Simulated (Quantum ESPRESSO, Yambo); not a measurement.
Planning a run of Quantum ESPRESSO 7.5 on Zr2CO2 (MXene monolayer). The input:

```
&control
  calculation = 'scf'
  prefix = 'x'
  outdir = 'o'
  pseudo_dir = 'pseudo'
/
&system
  ibrav = 0
  nat = 5
  ntyp = 3
  ecutwfc = 74.0
  nbnd = 26
  force_symmorphic = .true.
/
&electrons
  conv_thr = 1e-10
  electron_maxstep = 80
  mixing_beta = 0.5
/
ATOMIC_SPECIES
  C 12.011 C.upf
  Zr 91.224 Zr.upf
  O 15.999 O.upf
CELL_PARAMETERS angstrom
  3.3074900907 -0.0000000002 0.0000000000
  -1.6537450452 2.8643704414 0.0000000000
  0.0000000000 0.0000000000 18.0000000000
ATOMIC_POSITIONS crystal
  C 0.0000000000 0.0000000000 0.5000000000
  Zr 0.3333333333 0.6666666667 0.5776947506
  Zr 0.6666666667 0.3333333333 0.4223052494
  O 0.6666666667 0.3333333333 0.6286458937
  O 0.3333333333 0.6666666667 0.3713541063
K_POINTS automatic
  12 12 1 0 0 0
```

```sh
OMP_NUM_THREADS=1 mpirun -n 4 pw.x -nk 4 -in pw.in > pw.out
```

Q: Estimate wall time and host memory on 4 MPI ranks of Arm Neoverse V1, shared host.

It took 42 s; on shared hardware allow 21 s to 83 s. Peak host memory was 0.59 GiB.

[Paths, hosts, dates, memory and timing lines, banners, echoed tables and standing remarks are left out of the program output.]

[Logs are printed without paths, hosts, clocks, repeated set-up lines and the standing remarks that a program may print on its own settings, such as how far it seeks lower states.]

[Runs of the session that timed out or met a known fault of the program may be left out.]

[Hosts, paths, dates, database ids (printed as entryN), source tags and the programs' standing remarks are cut or masked in the printed files.]
